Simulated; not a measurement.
# Simulated STM of 1 layer of PbS on Ag(100)

Wanted: filled- and empty-state images of 1 layer of PbS on Ag(100).

Method: plane-wave DFT, PBE-D3(BJ), built-in PAW, in the first sound run; inputs show where later runs differ.

### 1. The starting structure

The cell holds 10 atoms: 8 Ag, 1 S and 1 Pb. Its edges and angles: a = 4.200 Å, b = 4.200 Å, c = 25.735 Å, α = 90.0°, β = 90.0°, γ = 90.0°. Vacuum lies along c.

### 2. Relaxing the slab

The structure is relaxed first, because levels and dipoles at a surface follow the positions of the outer atoms.

Contents of input.yaml:

```yaml
crystal:
  lattice:
    - [4.20021428, 0.0, 0.0]
    - [0.0, 4.20021428, 0.0]
    - [0.0, 0.0, 25.735]
  atoms:
    - { symbol: Ag, position: [0.0, 0.5, 0.330289489] }
    - { symbol: Ag, position: [0.5, 0.0, 0.330289489] }
    - { symbol: Ag, position: [0.0, 0.0, 0.4097532543] }
    - { symbol: Ag, position: [0.5, 0.5, 0.4097532543] }
    - { symbol: Ag, position: [0.0, 0.5, 0.4892170196] }
    - { symbol: Ag, position: [0.5, 0.0, 0.4892170196] }
    - { symbol: Ag, position: [0.0, 0.0, 0.5686807849] }
    - { symbol: Ag, position: [0.5, 0.5, 0.5686807849] }
    - { symbol: S, position: [0.5, 0.5, 0.669710511] }
    - { symbol: Pb, position: [0.0, 0.0, 0.669710511] }
kpoints:
  mp_grid: { grid: [7, 7, 1] }
hamiltonian:
  xc: pbe
  dispersion: d3bj
scf:
  occupations: { method: fermi_dirac, width: 0.1 }
  convergence: { dr2_threshold: 1.0e-08 }
efield:
  axis: 3
  dipole_correction: true
  ramp_position: 0.97
  ramp_width: 0.06
relax:
  f_tol: 0.015
  max_steps: 90
  constraints: [{ sites: [0, 1, 2, 3] }]
output:
  write_potential: true
  write_density: true
  volumetric_format: npy
```

Launch:

```bash
$ dft run input.yaml --threads 4 --pin off --max-ram 6144MiB --backend cpu --events-out ev --progress --plain --runs-dir out
```

Numbers of over 12 decimals in the logs are rounded to 6 here.

The program printed:

```text
Engine: dft, x86_64-unknown-linux-gnu
Pseudopotentials: kind: paw
Pseudopotential: Ag, paw, valence charge 19, recommended cutoff 420 eV (normal), Ag.paw
Pseudopotential: S, paw, valence charge 6, recommended cutoff 420 eV (normal), S.paw
Pseudopotential: Pb, paw, valence charge 14, recommended cutoff 420 eV (normal), Pb.paw
Functional definition: PBE
  parameter kappa = 0.804
  parameter beta = 0.066725
  exchange = pbe_x(kappa = kappa, mu = beta*pi^2/3)
  correlation = pbe_c(beta = beta)
Crystal: 10 atoms, lattice volume = 454.012 Å³
Basis set: ecut = 420 eV, 8771 PW (Γ), exchange–correlation on 60×60×360 points (8 copies of the dense FFT grid, shifted against one another)
Bands: 104, of which v1, the nominal top of the filled ones, is band 86 counted from 1 (85 counted from 0)
Symmetry: 8 space group operations
Space group: P4mm (ITA 99), of the structure as read, at distance tolerance 7.7e-5 Å
k-points: 10 of 49
Non-local potential: Ag, projectors of the file, l = 0: 3, l = 1: 2, l = 2: 2, l = 3: 1
Non-local potential: S, projectors of the file, l = 0: 2, l = 1: 2, l = 2: 2
Non-local potential: Pb, projectors of the file, l = 0: 2, l = 1: 2, l = 2: 2, l = 3: 2
PAW form: soft (Blöchl's): semilocal exchange-correlation on the pseudo side does not see the compensation charge
PAW one-centre angular grid: Ag, 590 points (default); XC on 64 Gauss nodes
PAW one-centre angular grid: S, 110 points (default); XC on 64 Gauss nodes
PAW one-centre angular grid: Pb, 590 points (default); XC on 64 Gauss nodes
Initial density: superposition of atomic densities (neutral atoms: chi_scale 0, normalization atom), corrected by the library's trained network
Initial wavefunctions: pseudopotential atomic-orbital guess
Functional: x = pbe(κ = 0.804, μ = 0.219515), c = pbe(β = 0.066725)
SCF iter   1: F=—  HF=-73536.170096 eV  |F-HF|=—  |Δ(HF+E_count)|=         —  Δρ=1.87e-3  dr2=4.98e-1  ethr=1.77e-3  p=-0.058 e·Å  D=-2.31e-2 V/Å  ΔV_dip=0.59 eV  dr2_dipole=3.40e-1  V_vac-E_F(+/−)=4.59/4.00 eV  ⟨swp⟩=7.1  Hψ=4297  notcnv=0  defer=45
efield: sawtooth ramp at fractional position 0.9700 (set: `efield.ramp_position`, or a place that a band, a saddle search or an elastic batch's reference lends), width 0.0600; the density the first Hamiltonian is built on has a dipole p = -0.058 e·Å; the dipole correction subtracts the counter field D = -2.31e-2 V/Å, which shifts the + side's vacuum level by +0.59 eV against the − side's; the planar-averaged density in the ramp window peaks in size at 1.3e-5 e/Å³
preconditioner: auto → LDOS  [metal: Δε(μ)=0.143 eV  Ē_g=9.827 eV  σ=0.100 eV  W_gap=0.34  n_scr=106 (ndim 8)  ℏωp=18.1 eV  f_vac=0.534  D(μ)=2.46/eV (n_scr^D=8)  β→1.0]
SCF iter   2: F=—  HF=-73536.157584 eV  |F-HF|=—  |Δ(HF+E_count)|=   1.25e-2  Δρ=1.47e-3  dr2=2.45e-2  ethr=2.89e-4  p=0.010 e·Å  D=4.14e-3 V/Å  ΔV_dip=-0.11 eV  dr2_dipole=6.74e-3  V_vac-E_F(+/−)=4.20/4.31 eV  ⟨swp⟩=1.8  Hψ=1224  notcnv=0  defer=70
SCF iter   3: F=—  HF=-73536.156296 eV  |F-HF|=—  |Δ(HF+E_count)|=   1.29e-3  Δρ=1.01e-3  dr2=5.76e-3  ethr=1.42e-5  p=0.003 e·Å  D=1.19e-3 V/Å  ΔV_dip=-0.03 eV  dr2_dipole=3.96e-4  V_vac-E_F(+/−)=4.23/4.26 eV  ⟨swp⟩=2.0  Hψ=1887  notcnv=0  defer=70
SCF iter   4: F=—  HF=-73536.155175 eV  |F-HF|=—  |Δ(HF+E_count)|=   1.12e-3  Δρ=3.28e-4  dr2=5.63e-4  ethr=3.35e-6  p=0.004 e·Å  D=1.48e-3 V/Å  ΔV_dip=-0.04 eV  dr2_dipole=8.66e-5  V_vac-E_F(+/−)=4.22/4.26 eV  ⟨swp⟩=2.0  Hψ=1829  notcnv=0  defer=70
SCF iter   5: F=—  HF=-73536.155052 eV  |F-HF|=—  |Δ(HF+E_count)|=   1.24e-4  Δρ=5.73e-5  dr2=3.49e-5  ethr=3.27e-7  p=0.005 e·Å  D=1.94e-3 V/Å  ΔV_dip=-0.05 eV  dr2_dipole=1.46e-5  V_vac-E_F(+/−)=4.21/4.26 eV  ⟨swp⟩=2.0  Hψ=1820  notcnv=0  defer=70
SCF iter   6: F=—  HF=-73536.155272 eV  |F-HF|=—  |Δ(HF+E_count)|=   2.20e-4  Δρ=2.89e-5  dr2=5.98e-6  ethr=2.03e-8  p=0.005 e·Å  D=2.09e-3 V/Å  ΔV_dip=-0.05 eV  dr2_dipole=1.73e-6  V_vac-E_F(+/−)=4.21/4.26 eV  ⟨swp⟩=2.1  Hψ=1596  notcnv=0  defer=70
SCF iter   7: F=—  HF=-73536.155083 eV  |F-HF|=—  |Δ(HF+E_count)|=   1.89e-4  Δρ=9.86e-6  dr2=4.80e-7  ethr=3.48e-9  p=0.005 e·Å  D=2.14e-3 V/Å  ΔV_dip=-0.05 eV  dr2_dipole=3.94e-9  V_vac-E_F(+/−)=4.21/4.26 eV  ⟨swp⟩=2.0  Hψ=1449  notcnv=0  defer=69
SCF iter   8: F=—  HF=-73536.155083 eV  |F-HF|=—  |Δ(HF+E_count)|=   2.45e-7  Δρ=3.56e-6  dr2=5.62e-8  ethr=2.79e-10  p=0.005 e·Å  D=2.14e-3 V/Å  ΔV_dip=-0.06 eV  dr2_dipole=1.33e-9  V_vac-E_F(+/−)=4.21/4.26 eV  ⟨swp⟩=2.0  Hψ=1527  notcnv=0  defer=69
SCF iter   9: F=—  HF=-73536.155083 eV  |F-HF|=—  |Δ(HF+E_count)|=   8.02e-8  Δρ=1.38e-6  dr2=1.06e-8  ethr=5.81e-12  p=0.005 e·Å  D=2.14e-3 V/Å  ΔV_dip=-0.06 eV  dr2_dipole=1.34e-9  V_vac-E_F(+/−)=4.21/4.26 eV  ⟨swp⟩=9.1  Hψ=6924  notcnv=0
SCF iter  10: F=-73536.155083 eV  HF=-73536.155083 eV  |F-HF|=5.68e-9  |Δ(HF+E_count)|=   7.36e-9  Δρ=4.51e-7  dr2=1.04e-9  ethr=5.81e-12  p=0.005 e·Å  D=2.14e-3 V/Å  ΔV_dip=-0.06 eV  dr2_dipole=3.87e-11  V_vac-E_F(+/−)=4.21/4.26 eV  ⟨swp⟩=8.2  Hψ=6271  notcnv=0
SCF 1 converged in 10 iterations: F = -73536.155083 eV  dr2 = 1.04e-9
  greatest PAW one-centre occupation: 1.000 electrons in one spin orbital (limit 2), on the Ag atom at site 5 (counted from 0), in its partial waves of l = 0
relax step   1: F+E_penalty+E_count = -73536.15508314 eV  Δ(F+E_penalty+E_count) = +0.000e0 eV  max|allowed force component| = 1.680e0 eV/Å  Δτ_max = 0.0000 Å  (10 SCF iters, accepted)
Initial density: handed on by an earlier stage of this run
Initial wavefunctions: those handed on with the density
iter 1 solved again at ethr=1.69e-5 eV; its pass at ethr=3.10e-3 eV (dr2=2.91e-2 eV) is discarded
SCF iter   1: F=—  HF=-73536.344024 eV  |F-HF|=—  |Δ(HF+E_count)|=         —  Δρ=2.56e-3  dr2=3.20e-2  ethr=1.69e-5  p=0.005 e·Å  D=2.14e-3 V/Å  ΔV_dip=-0.06 eV  dr2_dipole=4.92e-3  V_vac-E_F(+/−)=4.21/4.26 eV  ⟨swp⟩=2.0  Hψ=4292  notcnv=0  defer=73
efield: sawtooth ramp at fractional position 0.9700 (set: `efield.ramp_position`, or a place that a band, a saddle search or an elastic batch's reference lends), width 0.0600; the density the first Hamiltonian is built on has a dipole p = 0.005 e·Å; the dipole correction subtracts the counter field D = 2.14e-3 V/Å, which shifts the + side's vacuum level by -0.06 eV against the − side's; the planar-averaged density in the ramp window peaks in size at 1.5e-6 e/Å³
preconditioner: auto → LDOS  [metal: Δε(μ)=0.204 eV  Ē_g=9.804 eV  σ=0.100 eV  W_gap=0.47  n_scr=106 (ndim 8)  ℏωp=18.1 eV  f_vac=0.534  D(μ)=2.19/eV (n_scr^D=6)  β→1.0]
[...]
SCF iter   6: F=—  HF=-73536.348976 eV  |F-HF|=—  |Δ(HF+E_count)|=   1.72e-4  Δρ=3.37e-5  dr2=7.69e-6  ethr=5.25e-8  p=0.019 e·Å  D=7.72e-3 V/Å  ΔV_dip=-0.20 eV  dr2_dipole=5.29e-7  V_vac-E_F(+/−)=4.09/4.29 eV  ⟨swp⟩=2.0  Hψ=1654  notcnv=0  defer=78
SCF iter   7: F=—  HF=-73536.348819 eV  |F-HF|=—  |Δ(HF+E_count)|=   1.56e-4  Δρ=7.08e-6  dr2=3.06e-7  ethr=4.47e-9  p=0.019 e·Å  D=7.69e-3 V/Å  ΔV_dip=-0.20 eV  dr2_dipole=5.44e-9  V_vac-E_F(+/−)=4.09/4.29 eV  ⟨swp⟩=2.0  Hψ=1787  notcnv=0  defer=77
SCF iter   8: F=—  HF=-73536.348819 eV  |F-HF|=—  |Δ(HF+E_count)|=   1.36e-7  Δρ=2.03e-6  dr2=2.21e-8  ethr=1.78e-10  p=0.019 e·Å  D=7.68e-3 V/Å  ΔV_dip=-0.20 eV  dr2_dipole=1.03e-9  V_vac-E_F(+/−)=4.09/4.29 eV  ⟨swp⟩=2.0  Hψ=1639  notcnv=0  defer=77
SCF iter   9: F=-73536.348819 eV  HF=-73536.348819 eV  |F-HF|=6.02e-9  |Δ(HF+E_count)|=   2.78e-8  Δρ=6.13e-7  dr2=2.09e-9  ethr=5.81e-12  p=0.019 e·Å  D=7.68e-3 V/Å  ΔV_dip=-0.20 eV  dr2_dipole=4.38e-10  V_vac-E_F(+/−)=4.09/4.29 eV  ⟨swp⟩=9.0  Hψ=6706  notcnv=0
SCF 3 converged in 9 iterations: F = -73536.348819 eV  dr2 = 2.09e-9
relax step   3: F+E_penalty+E_count = -73536.34881929 eV  Δ(F+E_penalty+E_count) = -1.068e-2 eV  max|allowed force component| = 6.613e-2 eV/Å  Δτ_max = 0.1043 Å  (9 SCF iters, accepted)
SCF iter   1: F=—  HF=-73536.350148 eV  |F-HF|=—  |Δ(HF+E_count)|=         —  Δρ=4.10e-4  dr2=8.44e-4  ethr=4.12e-6  p=0.019 e·Å  D=7.68e-3 V/Å  ΔV_dip=-0.20 eV  dr2_dipole=5.57e-5  V_vac-E_F(+/−)=4.10/4.29 eV  ⟨swp⟩=3.7  Hψ=2488  notcnv=0  defer=77
efield: sawtooth ramp at fractional position 0.9700 (set: `efield.ramp_position`, or a place that a band, a saddle search or an elastic batch's reference lends), width 0.0600; the density the first Hamiltonian is built on has a dipole p = 0.019 e·Å; the dipole correction subtracts the counter field D = 7.68e-3 V/Å, which shifts the + side's vacuum level by -0.20 eV against the − side's; the planar-averaged density in the ramp window peaks in size at 8.1e-7 e/Å³
preconditioner: auto → LDOS  [metal: Δε(μ)=0.193 eV  Ē_g=9.831 eV  σ=0.100 eV  W_gap=0.44  n_scr=106 (ndim 8)  ℏωp=18.1 eV  f_vac=0.537  D(μ)=2.28/eV (n_scr^D=6)  β→1.0]
SCF iter   2: F=—  HF=-73536.350175 eV  |F-HF|=—  |Δ(HF+E_count)|=   2.62e-5  Δρ=3.18e-4  dr2=1.10e-3  ethr=4.91e-7  p=0.020 e·Å  D=7.80e-3 V/Å  ΔV_dip=-0.20 eV  dr2_dipole=1.53e-4  V_vac-E_F(+/−)=4.09/4.29 eV  ⟨swp⟩=2.1  Hψ=1980  notcnv=0  defer=77
SCF iter   3: F=—  HF=-73536.349992 eV  |F-HF|=—  |Δ(HF+E_count)|=   1.83e-4  Δρ=6.19e-5  dr2=2.02e-5  ethr=4.91e-7  p=0.020 e·Å  D=7.89e-3 V/Å  ΔV_dip=-0.20 eV  dr2_dipole=3.53e-6  V_vac-E_F(+/−)=4.09/4.29 eV  ⟨swp⟩=2.0  Hψ=1428  notcnv=0  defer=77
SCF iter   4: F=—  HF=-73536.350148 eV  |F-HF|=—  |Δ(HF+E_count)|=   1.56e-4  Δρ=6.00e-5  dr2=2.13e-5  ethr=1.17e-8  p=0.020 e·Å  D=7.83e-3 V/Å  ΔV_dip=-0.20 eV  dr2_dipole=2.71e-7  V_vac-E_F(+/−)=4.09/4.29 eV  ⟨swp⟩=3.0  Hψ=2003  notcnv=0  defer=77
SCF iter   5: F=—  HF=-73536.350126 eV  |F-HF|=—  |Δ(HF+E_count)|=   2.14e-5  Δρ=9.18e-6  dr2=6.11e-7  ethr=1.17e-8  p=0.020 e·Å  D=7.86e-3 V/Å  ΔV_dip=-0.20 eV  dr2_dipole=5.25e-8  V_vac-E_F(+/−)=4.09/4.29 eV  ⟨swp⟩=2.0  Hψ=1820  notcnv=0  defer=77
SCF iter   6: F=—  HF=-73536.349984 eV  |F-HF|=—  |Δ(HF+E_count)|=   1.43e-4  Δρ=2.48e-6  dr2=4.62e-8  ethr=3.55e-10  p=0.020 e·Å  D=7.87e-3 V/Å  ΔV_dip=-0.20 eV  dr2_dipole=9.99e-9  V_vac-E_F(+/−)=4.09/4.29 eV  ⟨swp⟩=2.2  Hψ=1812  notcnv=0  defer=77
SCF iter   7: F=-73536.349984 eV  HF=-73536.349984 eV  |F-HF|=1.38e-8  |Δ(HF+E_count)|=   8.31e-8  Δρ=7.79e-7  dr2=3.56e-9  ethr=5.81e-12  p=0.020 e·Å  D=7.87e-3 V/Å  ΔV_dip=-0.20 eV  dr2_dipole=3.88e-10  V_vac-E_F(+/−)=4.09/4.29 eV  ⟨swp⟩=9.0  Hψ=6648  notcnv=0
SCF 4 converged in 7 iterations: F = -73536.349984 eV  dr2 = 3.56e-9
relax step   4: F+E_penalty+E_count = -73536.34998377 eV  Δ(F+E_penalty+E_count) = -1.164e-3 eV  max|allowed force component| = 4.410e-3 eV/Å  Δτ_max = 0.0163 Å  (7 SCF iters, accepted)
NSCF: frozen V_eff on 10 k-points
the band table was solved once a step of the walk had ended and its energy, with any forces and stress, was formed, with the checks that follow a solve (5495 applications of the Hamiltonian). They found nothing against the state; the energy, forces and stress were not computed again (output.eigenvalues in the input reference)
WARN: The output density's exchange-correlation potential varies sharply where the density is thin. Do not read a vacuum level from v_tot or v_xc, or from such a field of the output density. On a cell that repeats whose density bears no net charge and no dipole along the vacuum's axis use v_es (v_loc + v_h of the components); under efield.dipole_correction with no amplitude use v_es + v_field, which holds any externa [...]
SCF converged after 7 iterations
Free energy (F): -73536.349984 eV
Harris-Foulkes:  -73536.349984 eV  (|F-HF|=1.38e-8)
Internal energy: -73536.272163 eV  (E = F + TS)
E sigma→0 (E₀):  -73536.311074 eV
Entropy (-TS):   -0.077820 eV (-7.782 meV/atom)
Fermi energy:    3.726173 eV
Dipole field:    D = 0.007852 V/Å  (p = 0.019702 e·Å, saw-weighted, corrected)
Work function:   Φ+ = 4.0878 eV   Φ− = 4.2899 eV
Levels:          The Fermi level and band energies are counted from a zero that moves with the ramp; work functions are not
--- Per-component energies (eV) ---
  E_band       = -4065.366830
  E_kinetic    = 4608.924494
  E_local      = -275595.119619  (includes V_loc(G=0)·N_el)
  E_nonlocal   = 1020.661739
  E_hartree    = 135812.882857
  E_xc         = -1792.745646
  E_vxc        = -2093.094125  (∫ρ·V_xc dr)
  E_paw        = -42222.861553  (= ΣΔE_a)
  E_vpaw       = -3633.450359  (= ΣTr[D̂ρ^β])
  E_aug_tail   = 0.002578  (compensation charges beyond the density's cutoff)
  E_efield     = 0.000077  (sawtooth field / dipole correction)
  E_vefield    = 0.934923  (∫n·V_field dr)
  E_ewald      = 104636.127634
  E_disp       = -4.144725  (pairwise vdW)
  E_smearing   = -0.077820  (= −TS)
  E_closure    = 0.000000  (closes the sum)
  Σ components = -73536.349984   (vs F -73536.349984, Δ=0.00e0)
--- Forces (eV/Å), atoms counted from 1 ---
  atom   1  Ag    -0.00000000     0.00000000     0.24743635
  atom   2  Ag    -0.00000000     0.00000000     0.24743635
  atom   3  Ag    -0.00000000     0.00000000    -0.29915653
  atom   4  Ag     0.00000000     0.00000000    -0.20366391
  atom   5  Ag     0.00000000     0.00000000    -0.00077532
  atom   6  Ag     0.00000000     0.00000000    -0.00077532
  atom   7  Ag     0.00000000     0.00000000     0.00441002
  atom   8  Ag     0.00000000     0.00000000     0.00182084
  atom   9  S      0.00000000     0.00000000     0.00303381
  atom  10  Pb    -0.00000000     0.00000000     0.00024652
  max |Σ_I F_I| component: 1.28e-5 eV/Å
--- Band table (eV; the first three rows and the last of 10) ---
  k-point 0: bands = [... 82 lower, 1.3570, 1.3570, 2.2343, 4.5159, 5.4510, 5.8942, 5.8942, 6.8406, ... 14 higher]
  k-point 1: bands = [... 82 lower, 1.4968, 1.6555, 2.5170, 4.5122, 4.7825, 5.3507, 6.3274, 6.5703, ... 14 higher]
  k-point 2: bands = [... 82 lower, 1.8561, 2.2957, 2.7783, 3.1282, 4.0132, 4.9768, 5.7962, 6.3387, ... 14 higher]
  k-point 9: bands = [... 82 lower, 1.9978, 2.7164, 3.2069, 3.2664, 4.0018, 4.0731, 4.1047, 4.6366, ... 14 higher]
--- Relaxed structure (4 steps of the walk, 4 accepted, 0 SCFs on fresh bases) ---
  F+E_penalty+E_count = -73536.34998377 eV   max|allowed force component| = 4.410e-3 eV/Å
  atoms:
    - { symbol: Ag, position: [0.0, 0.5, 0.330289489] }
    - { symbol: Ag, position: [0.5, 0.0, 0.330289489] }
    - { symbol: Ag, position: [0.0, 0.0, 0.409753] }
    - { symbol: Ag, position: [0.5, 0.5, 0.409753] }
    - { symbol: Ag, position: [0, 0.5, 0.486322] }
    - { symbol: Ag, position: [0.5, 0.0, 0.486322] }
    - { symbol: Ag, position: [0, 0.0, 0.558268] }
    - { symbol: Ag, position: [0.5, 0.5, 0.569176] }
    - { symbol: S, position: [0.5, 0.5, 0.667210] }
    - { symbol: Pb, position: [0, 0.0, 0.667691] }
```

Wall time 26 s (4 threads of Intel Xeon Platinum 8559C (Emerald Rapids), shared host); peak memory 1.4 GiB; 100 s of CPU time.

The steps of the relaxation:

```tsv
step	energy less that of the first step (eV)	largest force component (eV/Å)
1	0.0000	1.6802
2	-0.1831	0.1532
3	-0.1937	0.0661
4	-0.1949	0.0044
```

Forces are held to the 8 operations that the run works with; a distortion that breaks them can't arise in this run.

The atoms that moved most (Å):

```tsv
atom	dx	dy	dz	length
Ag7	0.000	0.000	-0.268	0.268
Ag5	0.000	0.000	-0.074	0.074
Ag6	0.000	0.000	-0.074	0.074
S9	0.000	0.000	-0.064	0.064
Pb10	0.000	0.000	-0.052	0.052
Ag8	0.000	0.000	0.013	0.013
```

This step gave:

| Property | Result |
| --- | --- |
| energy at zero smearing | -73536.3111 eV |
| work function, upper face | 4.088 eV |
| work function, lower face | 4.290 eV |
| dipole along the normal | 0.01970 e·Å |
| step between the vacuum levels | -0.2021 eV |

The relaxation took 4 steps and lowered the energy by 0.19 eV; the largest force on the free atoms ends at 0.0044 eV/Å.

The work function of the upper face is 4.09 eV.

[end of part 1 of 3]

[Logs are printed without paths, hosts, clocks, repeated set-up lines and the standing remarks that a program may print on its own settings, such as how far it seeks lower states.]

[Hosts, paths, dates, database ids (printed as entryN), source tags and the programs' standing remarks are cut or masked in the printed files.]
